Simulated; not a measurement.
Entries from a set of simulations; values are calculated unless marked as measured.

```xyz
7
Lattice="3.195 0.000 0.000 -1.598 2.767 0.000 0.000 0.000 26.213" Properties=species:S:1:pos:R:3 subject="Stack of Ta2NOS MXene under honeycomb BP, shifted by a third of the diagonal in a perpendicular field" method="plane-wave DFT, PBE-D3(BJ), built-in PAW (and 1 further level or step)" program="unnamed code" settings_of_one_run="cutoff 420 eV, 18×18×1 k-mesh, smearing width 0.02585 eV, 2 layers, PAW set soft 2" cost="9 runs, 6.7 min in all on 4 threads of Intel Xeon Platinum 8375C at 2.90GHz (Ice Lake), shared host (the runs of this entry)" notes="The program’s warnings: xc potential rough in thin density. The first relaxation ran with spin and lost its moment, and the later runs have none; other magnetic states were not tried. Spin-orbit coupling is left out, which matters for the bands of elements this heavy. The MXene’s terminations sit over the metal atoms of its far layer; the site over carbon or nitrogen, which some compounds prefer, was not run." gap_without_field="none" work_function_upper_face="5.06 eV" equivalent_conductor_thickness_atoms_held="9.83 Å"
S     0.000    1.845    9.000
Ta    1.598    0.922   10.620
N     0.000    0.000   11.857
Ta    0.000    1.845   12.966
O     1.598    0.922   14.011
P     0.000    0.000   17.213
B     1.598    0.922   17.212
```

[Logs are printed without paths, hosts, clocks, repeated set-up lines and the standing remarks that a program may print on its own settings, such as how far it seeks lower states.]

[Hosts, paths, dates, database ids (printed as entryN), source tags and the programs' standing remarks are cut or masked in the printed files.]

[Maps of the electrostatic potential energy from the program leave out the sawtooth potential of an applied field or a dipole correction, so their vacuum need not be flat; planar profiles and work functions include it.]
